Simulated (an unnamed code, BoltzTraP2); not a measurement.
# Li3TeBr (invented, antiperovskite type): band edges, effective masses and transport

How do electrons and holes move in Li3TeBr (invented, antiperovskite type)? Find the band edges, their curvature and the transport coefficients against doping.

Calculated with the unnamed code; DFT PBEsol, scalar-relativistic, plane waves, PAW.

## 1. Starting point

It takes space group Pm-3m (No. 221, cubic). The conventional cell has a = 5.940 Å, b = 5.940 Å, c = 5.940 Å, α = 90.00°, β = 90.00°, γ = 90.00°. Nearest to Br lie 12 Li at 4.20 Å. Nearest to Te lie 6 Li at 2.97 Å. Nearest to Li lie 2 Te at 2.97 Å. Farther neighbours and most contacts between anions are not listed.

## 2. A first look on a coarse mesh

A coarse mesh with broad smearing shows cheaply whether there is a gap and how far the cell is from rest. The later settings follow from it.

input.yaml reads:

```yaml
crystal:
  lattice:
    - [5.94, 0.0, 0.0]
    - [0.0, 5.94, 0.0]
    - [0.0, 0.0, 5.94]
  atoms:
    - { symbol: Br, position: [0.0, 0.0, 0.0] }
    - { symbol: Te, position: [0.5, 0.5, 0.5] }
    - { symbol: Li, position: [0.5, 0.5, 0.0] }
    - { symbol: Li, position: [0.5, 0.0, 0.5] }
    - { symbol: Li, position: [0.0, 0.5, 0.5] }
kpoints:
  mp_grid: { grid: [4, 4, 4] }
hamiltonian:
  xc: pbesol
scf:
  occupations: { method: gaussian, width: 0.1 }
output:
  forces: true
  stress: true
  eigenvalues: true
```

Run with:

```sh
$ dft run input.yaml --threads 4 --pin off --max-ram 9216MiB --backend cpu --events-out ev --progress --plain --runs-dir out
```

Numbers of over 12 decimals in the logs are rounded to 6 here.

Output:

```text
Engine: dft, x86_64-unknown-linux-gnu
Pseudopotentials: kind: paw
Pseudopotential: Br, paw, valence charge 7, recommended cutoff 420 eV (normal), Br.paw
Pseudopotential: Te, paw, valence charge 16, recommended cutoff 420 eV (normal), Te.paw
Pseudopotential: Li, paw, valence charge 3, recommended cutoff 420 eV (normal), Li.paw
Functional definition: PBEsol
  exchange = pbesol_x
  correlation = pbesol_c
Crystal: 5 atoms, lattice volume = 209.585 Å³
Basis set: ecut = 420 eV, 4067 PW (Γ), exchange–correlation on 80×80×80 points (8 copies of the dense FFT grid, shifted against one another)
Bands: 21, of which v1, the nominal top of the filled ones, is band 16 counted from 1 (15 counted from 0)
Symmetry: 48 space group operations
Space group: Pm-3m (ITA 221), of the structure as read, at distance tolerance 5.9e-5 Å
k-points: 10 of 64
Non-local potential: Br, projectors of the file, l = 0: 2, l = 1: 2, l = 2: 2
Non-local potential: Te, projectors of the file, l = 0: 2, l = 1: 2, l = 2: 2, l = 3: 2
Non-local potential: Li, projectors of the file, l = 0: 3, l = 1: 2, l = 2: 1
PAW form: soft (Blöchl's): semilocal exchange-correlation on the pseudo side does not see the compensation charge
PAW frozen core: Br, regenerated for the run's functional, and the local potential with it (the file was generated under x = pbe(κ = 0.804, μ = 0.219515), c = pbe(β = 0.066725))
PAW frozen core: Te, regenerated for the run's functional, and the local potential with it (the file was generated under x = pbe(κ = 0.804, μ = 0.219515), c = pbe(β = 0.066725))
PAW one-centre angular grid: Br, 110 points (default); XC on 64 Gauss nodes
PAW one-centre angular grid: Te, 590 points (default); XC on 64 Gauss nodes
PAW one-centre angular grid: Li, 110 points (default); XC on 64 Gauss nodes
Initial density: superposition of atomic densities (neutral atoms: chi_scale 0, normalization atom), corrected by the library's trained network
Initial wavefunctions: pseudopotential atomic-orbital guess
Functional: x = pbesol(κ = 0.804, μ = 0.123457), c = pbesol(β = 0.046)
SCF iter   1: F=—  HF=-10250.683312 eV  |F-HF|=—  |Δ(HF+E_count)|=         —  Δρ=2.48e-3  dr2=3.14e-2  ethr=1.77e-3  ⟨swp⟩=7.0  Hψ=1097  notcnv=0
preconditioner: auto → Resta (q_TF=auto, 1.995 Å⁻¹)  ε∞=3.2  [insulator: Δε(μ)=2.501 eV  Ē_g=6.463 eV  σ=0.100 eV  W_gap=1.00  n_scr=26 (ndim 8)  ℏωp=9.6 eV  f_vac=0.152  D(μ)=0.00/eV (n_scr^D=0)  ε∞_Penn≈3.2]
SCF iter   2: F=—  HF=-10250.675729 eV  |F-HF|=—  |Δ(HF+E_count)|=   7.58e-3  Δρ=1.25e-3  dr2=6.86e-3  ethr=9.81e-5  ⟨swp⟩=1.9  Hψ=340  notcnv=0
SCF iter   3: F=—  HF=-10250.675027 eV  |F-HF|=—  |Δ(HF+E_count)|=   7.02e-4  Δρ=4.77e-4  dr2=1.37e-3  ethr=2.14e-5  ⟨swp⟩=1.9  Hψ=244  notcnv=0
automatic band count: iteration 3 solves 20 bands in place of 21: the levels show a gap, and the empty bands left out lie too high to hold charge; the band table lists the bands solved (type scf.n_extra_bands for more)
SCF iter   4: F=—  HF=-10250.675183 eV  |F-HF|=—  |Δ(HF+E_count)|=   1.57e-4  Δρ=1.10e-4  dr2=4.97e-5  ethr=4.27e-6  ⟨swp⟩=2.0  Hψ=260  notcnv=0
SCF iter   5: F=—  HF=-10250.675349 eV  |F-HF|=—  |Δ(HF+E_count)|=   1.65e-4  Δρ=3.84e-5  dr2=6.84e-6  ethr=1.55e-7  ⟨swp⟩=2.0  Hψ=280  notcnv=0
SCF iter   6: F=—  HF=-10250.675357 eV  |F-HF|=—  |Δ(HF+E_count)|=   7.99e-6  Δρ=1.12e-5  dr2=6.03e-7  ethr=2.14e-8  ⟨swp⟩=2.0  Hψ=280  notcnv=0
SCF iter   7: F=-10250.675358 eV  HF=-10250.675358 eV  |F-HF|=1.56e-7  |Δ(HF+E_count)|=   6.68e-7  Δρ=3.37e-6  dr2=4.55e-8  ethr=3.13e-10  ⟨swp⟩=7.8  Hψ=1033  notcnv=0
SCF 1 converged in 7 iterations: F = -10250.675358 eV  dr2 = 4.55e-8
  greatest PAW one-centre occupation: 0.999 electrons in one spin orbital (limit 2), on the Li atom at site 4 (counted from 0), in its partial waves of l = 0
SCF converged after 7 iterations
Free energy (F): -10250.675358 eV
Harris-Foulkes:  -10250.675358 eV  (|F-HF|=1.56e-7)
Internal energy: -10250.675358 eV  (E = F + TS)
E sigma→0 (E₀):  -10250.675358 eV
Fermi energy:    0.341330 eV
--- Per-component energies (eV) ---
  E_band       = -693.688123
  E_kinetic    = 371.894269
  E_local      = -2955.939988  (includes V_loc(G=0)·N_el)
  E_nonlocal   = -337.262409
  E_hartree    = 1450.170246
  E_xc         = -412.819540
  E_vxc        = -244.135887  (∫ρ·V_xc dr)
  E_paw        = -6847.102545  (= ΣΔE_a)
  E_vpaw       = -428.586424  (= ΣTr[D̂ρ^β])
  E_aug_tail   = -0.000143  (compensation charges beyond the density's cutoff)
  E_ewald      = -1520.082333
  E_core_change = 0.467086  (= ΣΔE_core)
  E_smearing   = -0.000000  (= −TS)
  E_closure    = -0.000000  (closes the sum)
  Σ components = -10250.675358   (vs F -10250.675358, Δ=0.00e0)
--- Forces (eV/Å), atoms counted from 1 ---
  atom   1  Br    -0.00000000     0.00000000    -0.00000000
  atom   2  Te     0.00000000    -0.00000000    -0.00000000
  atom   3  Li     0.00000000    -0.00000000     0.00000000
  atom   4  Li    -0.00000000    -0.00000000     0.00000000
  atom   5  Li     0.00000000    -0.00000000     0.00000000
  max |Σ_I F_I| component: 7.15e-29 eV/Å
--- Stress (GPa, compression-positive) ---
       -3.414789      -0.000000       0.000000
        0.000000      -3.414789       0.000000
        0.000000      -0.000000      -3.414789
  P = ⅓ Tr σ = -3.4148 GPa (-34.148 kbar)
--- Band table (eV; the first three rows and the last of 10) ---
  k-point 0: bands = [... 12 lower, -1.6394, -0.9230, -0.9230, -0.9230, 1.5330, 3.4871, 3.4871, 5.9182]
  k-point 1: bands = [... 12 lower, -1.5515, -1.1462, -0.9960, -0.9960, 2.1308, 3.6817, 3.7513, 5.0650]
  k-point 2: bands = [... 12 lower, -1.4218, -1.3380, -1.1116, -1.1116, 3.0238, 3.6458, 4.0998, 4.5440]
  k-point 9: bands = [... 12 lower, -1.5081, -1.3052, -1.3052, -1.3052, 3.4510, 3.4510, 3.4510, 5.4339]
```

Elapsed: 1.1 s, on 4 threads of AMD EPYC 9R45 (Zen 5), shared host; peak memory 0.5 GiB; 1.9 s of CPU time.

This step gave:

* free energy: -10250.6754 eV
* pressure: -3.415 GPa
* energy per atom: -2050.1351 eV
* volume per atom: 41.92 Å³
* VBM k: 0, -0.5, -0.5
* CBM k: 0, 0, 0
* gap on the ground-state mesh: 2.391 eV
* direct gap on the ground-state mesh: 2.456 eV

The cell starts stretched (-3.4 GPa), and the mesh shows a gap of 2.39 eV.

## 3. Relaxing the structure

Band edges move by tens of meV for each per cent of volume, so cell and ions are relaxed before anything is read from the bands.

input.yaml, the sections that differ from step 2:

```yaml
kpoints:
  mp_grid: { grid: [6, 6, 6] }
scf:
  occupations: { method: gaussian, width: 0.02 }
output:
  forces: true
  stress: true
  eigenvalues: true
  write_density: true
  write_potential: true
  elf: true
  volumetric_format: npy
relax:
  adjacent_minimum: "off"
  f_tol: 0.005
  max_steps: 80
  cell: { stress_tol: 0.05 }
# crystal, hamiltonian: as in step 2
```

Output:

```text
[...]
Crystal: 5 atoms, lattice volume = 209.585 Å³
Basis set: ecut = 420 eV, 4067 PW (Γ), exchange–correlation on 80×80×80 points (8 copies of the dense FFT grid, shifted against one another)
Bands: 21, of which v1, the nominal top of the filled ones, is band 16 counted from 1 (15 counted from 0)
Symmetry: 48 space group operations
[...]
k-points: 20 of 216
[...]
SCF iter   1: F=—  HF=-10250.682771 eV  |F-HF|=—  |Δ(HF+E_count)|=         —  Δρ=2.46e-3  dr2=3.06e-2  ethr=1.77e-3  ⟨swp⟩=7.8  Hψ=2283  notcnv=0
[...]
SCF iter   7: F=-10250.675409 eV  HF=-10250.675408 eV  |F-HF|=1.21e-7  |Δ(HF+E_count)|=   4.46e-7  Δρ=3.09e-6  dr2=3.74e-8  ethr=3.13e-10  ⟨swp⟩=14.6  Hψ=3407  notcnv=0
SCF 1 converged in 7 iterations: F = -10250.675409 eV  dr2 = 3.74e-8
[...]
relax step   1: F+E_penalty+E_count = -10250.67540855 eV  Δ(F+E_penalty+E_count) = +0.000e0 eV  max|allowed force component| = 3.440e-29 eV/Å  Δτ_max = 0.0000 Å  P = -3.415 GPa  Ω = 209.585 Å³  (7 SCF iters, dr2 threshold 1.00e-7 eV, accepted)
Crystal: 5 atoms, lattice volume = 180.403 Å³
Basis set: ecut = 420 eV, 3575 PW (Γ), exchange–correlation on 80×80×80 points (8 copies of the dense FFT grid, shifted against one another)
[...]
iter 1 solved again at ethr=4.31e-4 eV; its pass at ethr=3.10e-3 eV (dr2=1.38e-1 eV) is discarded
[...]
SCF iter   7: F=-10251.268395 eV  HF=-10251.268395 eV  |F-HF|=2.09e-7  |Δ(HF+E_count)|=   3.14e-6  Δρ=4.61e-6  dr2=6.28e-8  ethr=1.56e-9  ⟨swp⟩=15.4  Hψ=3340  notcnv=0
SCF 2 converged in 7 iterations: F = -10251.268395 eV  dr2 = 6.28e-8
[...]
relax step   2: F+E_penalty+E_count = -10251.26839493 eV  Δ(F+E_penalty+E_count) = -5.930e-1 eV  max|allowed force component| = 3.333e-30 eV/Å  Δτ_max = 0.0000 Å  P = -2.981 GPa  Ω = 180.403 Å³  energy of the carried Pulay correction = +1.243e-3 eV  (7 SCF iters, dr2 threshold 5.00e-7 eV, accepted)
Crystal: 5 atoms, lattice volume = 154.064 Å³
Basis set: ecut = 420 eV, 2969 PW (Γ), exchange–correlation on 80×80×80 points (8 copies of the dense FFT grid, shifted against one another)
[...]
SCF iter   7: F=-10251.674332 eV  HF=-10251.674332 eV  |F-HF|=1.37e-7  |Δ(HF+E_count)|=   2.53e-6  Δρ=4.80e-6  dr2=5.47e-8  ethr=1.56e-9  ⟨swp⟩=15.2  Hψ=3390  notcnv=0
SCF 3 converged in 7 iterations: F = -10251.674332 eV  dr2 = 5.47e-8
relax step   3: F+E_penalty+E_count = -10251.67433170 eV  Δ(F+E_penalty+E_count) = -4.059e-1 eV  max|allowed force component| = 3.037e-30 eV/Å  Δτ_max = 0.0000 Å  P = -1.739 GPa  Ω = 154.064 Å³  energy of the carried Pulay correction = +2.537e-3 eV  (7 SCF iters, dr2 threshold 5.00e-7 eV, accepted)
[...]
relax step   4: F+E_penalty+E_count = -10251.75642992 eV  Δ(F+E_penalty+E_count) = -8.210e-2 eV  max|allowed force component| = 6.279e-29 eV/Å  Δτ_max = 0.0000 Å  P = +1.041 GPa  Ω = 130.422 Å³  energy of the carried Pulay correction = +3.869e-3 eV  (7 SCF iters, dr2 threshold 5.00e-7 eV, accepted)
[...]
relax step   5: F+E_penalty+E_count = -10251.77605967 eV  Δ(F+E_penalty+E_count) = -1.963e-2 eV  max|allowed force component| = 1.172e-29 eV/Å  Δτ_max = 0.0000 Å  P = -0.172 GPa  Ω = 138.372 Å³  energy of the carried Pulay correction = +3.401e-3 eV  (6 SCF iters, dr2 threshold 5.00e-7 eV, accepted)
[...]
relax step   6: F+E_penalty+E_count = -10251.77681418 eV  Δ(F+E_penalty+E_count) = -7.545e-4 eV  max|allowed force component| = 4.782e-30 eV/Å  Δτ_max = 0.0000 Å  P = -0.013 GPa  Ω = 137.187 Å³  energy of the carried Pulay correction = +3.470e-3 eV  (5 SCF iters, dr2 threshold 7.39e-8 eV, accepted)
Basis set: ecut = 420 eV, 2721 PW (Γ), exchange–correlation on 72×72×72 points (8 copies of the dense FFT grid, shifted against one another)
[...]
SCF iter   5: F=-10251.774707 eV  HF=-10251.774707 eV  |F-HF|=7.64e-11  |Δ(HF+E_count)|=  7.06e-10  Δρ=1.52e-7  dr2=4.91e-11  ethr=1.00e-12  ⟨swp⟩=5.9  Hψ=2333  notcnv=0
SCF 7 converged in 5 iterations: F = -10251.774707 eV  dr2 = 4.91e-11
relax step   7: F+E_penalty+E_count = -10251.77470681 eV  Δ(F+E_penalty+E_count) = +2.107e-3 eV  max|allowed force component| = 2.781e-30 eV/Å  Δτ_max = 0.0000 Å  P = -0.020 GPa  Ω = 137.187 Å³  stress off target by 2.03e-2 GPa  SCF on the basis re-selected at this cell (its energy is not comparable with the rows above)  (5 SCF iters)
basis re-selected at this cell: Δ(F+E_penalty+E_count) = +2.107e-3 eV, ΔP = -0.008 GPa vs the last step (what re-selecting the basis moved, of the pressure what is left beyond the Pulay correction that the steps carried, after the strain that the cell walked since its last selection, with what the two solves' SCF thresholds leave and, on support functions, any second-order correction that the steps lacked; it is no measure of the basis error at this ecutwfc). The dense FFT grid was sized anew with the basis: this SCF ran on 36×36×36 points, the steps before it on 40×40×40, so part of this shift can come from that change (see relax.cell in the input reference). [rest of the remark cut]
SCF converged after 5 iterations
Free energy (F): -10251.774707 eV
[...]
Internal energy: -10251.774707 eV  (E = F + TS)
E sigma→0 (E₀):  -10251.774707 eV
Fermi energy:    2.822246 eV
[...]
--- Stress (GPa, compression-positive) ---
       -0.020340      -0.000000      -0.000000
       -0.000000      -0.020340      -0.000000
       -0.000000      -0.000000      -0.020340
  P = ⅓ Tr σ = -0.0203 GPa (-0.203 kbar)
--- Band table (eV; the first three rows and the last of 20) ---
  k-point 0: bands = [... 12 lower, -0.2553, 1.0387, 1.0387, 1.0387, 4.3728, 6.1575, 6.1575, 9.2411, ... 1 higher]
  k-point 1: bands = [... 12 lower, -0.1725, 0.8053, 0.9579, 0.9579, 4.8213, 6.2516, 6.4232, 8.2141, ... 1 higher]
  k-point 2: bands = [... 12 lower, 0.0553, 0.3742, 0.7311, 0.7311, 5.8377, 6.5154, 6.9538, 7.6226, ... 1 higher]
  k-point 19: bands = [... 12 lower, 0.0189, 0.3035, 0.3035, 0.3035, 6.1463, 6.1463, 6.1463, 9.0392, ... 1 higher]
--- Relaxed structure (6 steps of the walk, 6 accepted, 1 SCFs on fresh bases) ---
  F+E_penalty+E_count = -10251.77470681 eV   max|allowed force component| = 2.781e-30 eV/Å   (the final SCF, on the basis selected at the relaxed cell)
  cell:  # Å, volume = 137.1871 Å³
    - [5.157482, 0, 0]
    - [0, 5.157482, 0]
    - [0, 0, 5.157482]
  atoms:
    - { symbol: Br, position: [0, 0, 0] }
    - { symbol: Te, position: [0.5, 0.5, 0.5] }
    - { symbol: Li, position: [0.5, 0.5, 0] }
    - { symbol: Li, position: [0.5, 0, 0.5] }
    - { symbol: Li, position: [0, 0.5, 0.5] }
```

It took 3.8 s on 4 threads; peak memory 0.6 GiB.

Step by step:

```
step  energy less that of the first step (eV)  largest force component (eV/Å)  pressure (GPa)  volume (Å³)
   1                                   0.0000                          0.0000           -3.41       209.58
   2                                  -0.5930                          0.0000           -2.98       180.40
   3                                  -0.9989                          0.0000           -1.74       154.06
   4                                  -1.0810                          0.0000            1.04       130.42
   5                                  -1.1007                          0.0000           -0.17       138.37
   6                                  -1.1014                          0.0000           -0.01       137.19
  7*                                  -1.0993                          0.0000           -0.02       137.19
```

Relaxation steps marked * repeat the geometry before them on a plane-wave basis chosen anew for their cell, so energy and pressure can jump there.

The run keeps the 48 symmetry operations that it works with, so distortions that break them were not tested.

```
     cell as run  before  after   change
           a (Å)   5.940  5.157  -13.2 %
           b (Å)   5.940  5.157  -13.2 %
           c (Å)   5.940  5.157  -13.2 %
volume (Å³/atom)   41.92  27.44  -34.5 %
```

Final coordinates:

```xyz
5
Lattice="5.1575 0.0000 0.0000 0.0000 5.1575 0.0000 0.0000 0.0000 5.1575" Properties=species:S:1:pos:R:3 pbc="T T T"
Br    0.0000    0.0000    0.0000
Te    2.5787    2.5787    2.5787
Li    2.5787    2.5787    0.0000
Li    2.5787    0.0000    2.5787
Li    0.0000    2.5787    2.5787
```

This step gave:

```yaml
free_energy: -10251.7747 eV
pressure: -0.02034 GPa
energy_per_atom: -2050.3549 eV
volume_per_atom: 27.44 Å³
gap_on_the_ground_state_mesh: 3.101 eV
direct_gap_on_the_ground_state_mesh: 3.198 eV
```

Valence density in the ac plane at fractional y = 0.500, with atoms of Te and Li within 0.2 Å of it. It is the smooth field of the valence electrons, not physical close to the nuclei.

Ten steps, logarithmic in the rise over the least value, from '0' (0 e/Å³) to '9' (15 e/Å³), each cell a mean:
```
00000167400000
00000022100000
00000111110000
00001222211000
00012345421100
52113578642114
85123699852127
74123689742126
21012466532101
00011233321000
00001122110000
00000011100000
00000145200000
00000278500000
```
Columns run along a (5.2 Å), rows up along c (5.2 Å). Atoms in or near the plane, at fractional coordinates: Te at (0.50, 0.50), Li at (0.50, 0.00), Li at (0.00, 0.50).

Electrostatic potential energy in the ac plane at fractional y = 0.500, with atoms of Te and Li within 0.2 Å of it. With pseudopotentials it is smooth inside the atoms' cores, unlike the true potential.

Ten even steps from '0' (-25 eV) to '9' (28 eV), each cell a mean:
```
55555300145555
55555432455555
55555544555555
55555443455555
44554222235554
12443268424541
01442499823420
01442399624430
24554234224543
45555422345555
55555544455555
55555544455555
55555411245555
55554200145555
```
Columns run along a (5.2 Å; values clipped at the 3rd and 97th percentile), rows up along c (5.2 Å). Atoms in or near the plane, at fractional coordinates: Te at (0.50, 0.50), Li at (0.50, 0.00), Li at (0.00, 0.50).

ELF in the ac plane at fractional y = 0.500, with atoms of Te and Li within 0.2 Å of it. It is the smooth field of the valence electrons, not physical close to the nuclei.

Values in units of 1e-1, 14 rows by 14 columns, each cell a mean:
```
0.1 0.1 0.2 0.2 0.2 1.3 7.5 8.9 4.6 0.3 0.2 0.2 0.2 0.1
0.1 0.2 0.4 1.1 1.7 1.0 1.1 1.5 0.9 1.4 1.6 0.7 0.3 0.2
0.2 0.4 1.3 3.6 5.7 6.1 5.5 5.2 5.8 6.1 4.9 2.4 0.7 0.2
0.1 0.6 3.1 6.0 7.3 7.5 7.2 7.1 7.4 7.6 6.9 4.9 1.6 0.2
0.6 0.3 3.6 7.2 7.3 6.0 5.0 4.7 5.4 6.7 7.6 6.1 1.4 0.3
7.1 1.9 2.6 7.4 6.6 4.4 1.8 1.1 2.9 5.4 7.4 5.8 0.9 4.6
9.9 5.3 2.0 7.1 6.1 3.1 0.2 1.1 1.1 4.7 7.1 5.2 1.5 8.9
9.5 3.8 2.2 7.2 6.3 3.6 0.7 0.2 1.8 5.0 7.2 5.5 1.1 7.5
2.6 0.5 3.2 7.4 7.0 5.3 3.6 3.1 4.4 6.0 7.5 6.1 1.0 1.3
0.1 0.5 3.6 6.7 7.5 7.0 6.3 6.1 6.6 7.3 7.3 5.7 1.7 0.2
0.2 0.5 2.1 4.8 6.7 7.4 7.2 7.1 7.4 7.2 6.0 3.6 1.1 0.2
0.2 0.2 0.7 2.1 3.6 3.2 2.2 2.0 2.6 3.6 3.1 1.3 0.4 0.2
0.1 0.2 0.2 0.5 0.5 0.5 3.8 5.3 1.9 0.3 0.6 0.4 0.2 0.1
0.1 0.1 0.2 0.2 0.1 2.6 9.5 9.9 7.1 0.6 0.1 0.2 0.1 0.1
```
Columns run along a (5.2 Å), rows up along c (5.2 Å). Atoms in or near the plane, at fractional coordinates: Te at (0.50, 0.50), Li at (0.50, 0.00), Li at (0.00, 0.50).

## 4. Relaxing the structure

This relaxation starts from the cell in which the run before ended, with a plane-wave basis chosen for that cell.

input.yaml, as its differences from that of step 3:

```diff
@@ -2,5 +2,5 @@
   lattice:
-    - [5.94, 0.0, 0.0]
-    - [0.0, 5.94, 0.0]
-    - [0.0, 0.0, 5.94]
+    - [5.1574818839, 0.0, 0.0]
+    - [0.0, 5.1574818839, 0.0]
+    - [0.0, 0.0, 5.1574818839]
   atoms:
```

Output:

```text
[...]
Crystal: 5 atoms, lattice volume = 137.187 Å³
Basis set: ecut = 420 eV, 2721 PW (Γ), exchange–correlation on 72×72×72 points (8 copies of the dense FFT grid, shifted against one another)
Bands: 21, of which v1, the nominal top of the filled ones, is band 16 counted from 1 (15 counted from 0)
Symmetry: 48 space group operations
[...]
k-points: 20 of 216
[...]
cell:  # Å, volume = 137.1871 Å³
    - [5.1574818839, 0.0, 0.0]
    - [0.0, 5.1574818839, 0.0]
    - [0.0, 0.0, 5.1574818839]
  atoms:
    - { symbol: Br, position: [0.0, 0.0, 0.0] }
    - { symbol: Te, position: [0.500000, 0.500000, 0.500000] }
    - { symbol: Li, position: [0.500000, 0.500000, 0.0] }
    - { symbol: Li, position: [0.500000, 0.0, 0.500000] }
    - { symbol: Li, position: [0.0, 0.500000, 0.500000] }
[key lines of the parts left out:]
SCF converged after 5 iterations
Free energy (F): -10251.774707 eV
Fermi energy:    2.822252 eV
P = ⅓ Tr σ = -0.0203 GPa (-0.203 kbar)
```

Elapsed: 0.91 s, on 4 threads; peak memory 0.53 GiB; 2.8 s of CPU time.

Little changed from the start: no atom moved by 0.005 Å and no cell edge by 0.1 %.

(Continued in part 2 of 4.)

[Launcher and loader lines and one remark on files are left out of these logs.]

[Logs are printed without paths, hosts, clocks, repeated set-up lines and the standing remarks that a program may print on its own settings, such as how far it seeks lower states.]

[Hosts, paths, dates, database ids (printed as entryN), source tags and the programs' standing remarks are cut or masked in the printed files.]
